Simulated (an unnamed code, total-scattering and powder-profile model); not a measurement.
# Cell from a noisy scan: BiP

Simulated profile: kinematic lines, pseudo-Voigt shape with a Gaussian part from the instrument and a Lorentzian part 0.9λ/(D cos θ) + 4ε tan θ from the sample; no absorption or asymmetry.

Set-up: Cu Kα1+Kα2 X-rays, λ = 1.5406 Å (Kα1); 5° to 120° in steps of 0.02°; instrument width H² = U tan²θ + V tan θ + W with U = 0.014, V = -0.0039, W = 0.0105 deg²; strongest peak 30000 counts, Poisson noise, background 2 % of it at low angle. The phase is pure BiP. A made-up structure: cell and coordinates come from a PBE relaxation of a made-up starting structure. Peaks picked from the smoothed scan:

| 2θ (°) | height | FWHM (°) |
| --- | --- | --- |
| 26.387 | 100.0 | 0.236 |
| 30.559 | 92.2 | 0.248 |
| 43.749 | 57.6 | 0.297 |
| 51.813 | 36.2 | 0.329 |
| 54.295 | 17.8 | 0.335 |
| 63.593 | 7.3 | 0.385 |
| 70.068 | 11.5 | 0.401 |
| 72.180 | 17.8 | 0.436 |
| 80.359 | 12.0 | 0.483 |
| 86.364 | 7.2 | 0.521 |
| 96.331 | 3.4 | 0.592 |
| 102.365 | 6.9 | 0.611 |
| 104.394 | 7.0 | 0.691 |
| 112.815 | 4.8 | 0.791 |
| 119.388 | 2.6 | 0.432 |

Picked widths are read at half the prominence, so those of peaks with close neighbours or at the end of the range are artefacts. Each line has a Kα2 partner, which isn't picked apart here.

**Task.** Index the well-separated peaks and refine the cell.

On cubic axes (1/d² = (h² + k² + l²)/a²) the peaks free of neighbours at other d are 26.387° = 111, 30.559° = 200, 43.749° = 220, 51.813° = 311, 54.295° = 222, 63.593° = 400, 70.068° = 331, 72.180° = 420, 80.359° = 422, 86.364° = 511+333, 96.331° = 440, 102.365° = 531, 104.394° = 442+600, 112.815° = 620. Least squares on the picked positions gives a = 5.8487 Å, r.m.s. 0.0098° in 2θ. The other picked peaks are weak, overlap or lie at the end of the range, and are left out of the fit. Where Kα1 and Kα2 aren't resolved the maximum lies above the Kα1 position, which biases the cell low.

The simulation used a = 5.8500 Å in Fm-3m, with crystallites of 60 nm and microstrain 0.0005; 15 lines above 0.2 % of the strongest lie in the range and 15 maxima were picked. The fitted edges miss the true ones by up to 0.0013 Å.

All indices obey h, k, l all odd or all even, so the lattice is face-centred (F). The space group sets no further condition on zones or rows. Absences alone leave F23, Fm-3, F432, F-43m and Fm-3m; intensities must choose among them.

Run time: 1.2 s on 4 threads of Intel Xeon Platinum 8488C (Sapphire Rapids), shared host (unnamed code, cell relaxation, PBE, BiP, 2 atoms, k-mesh 8×8×8, cutoff 420 eV).

[A formula made up here can match a known compound.]
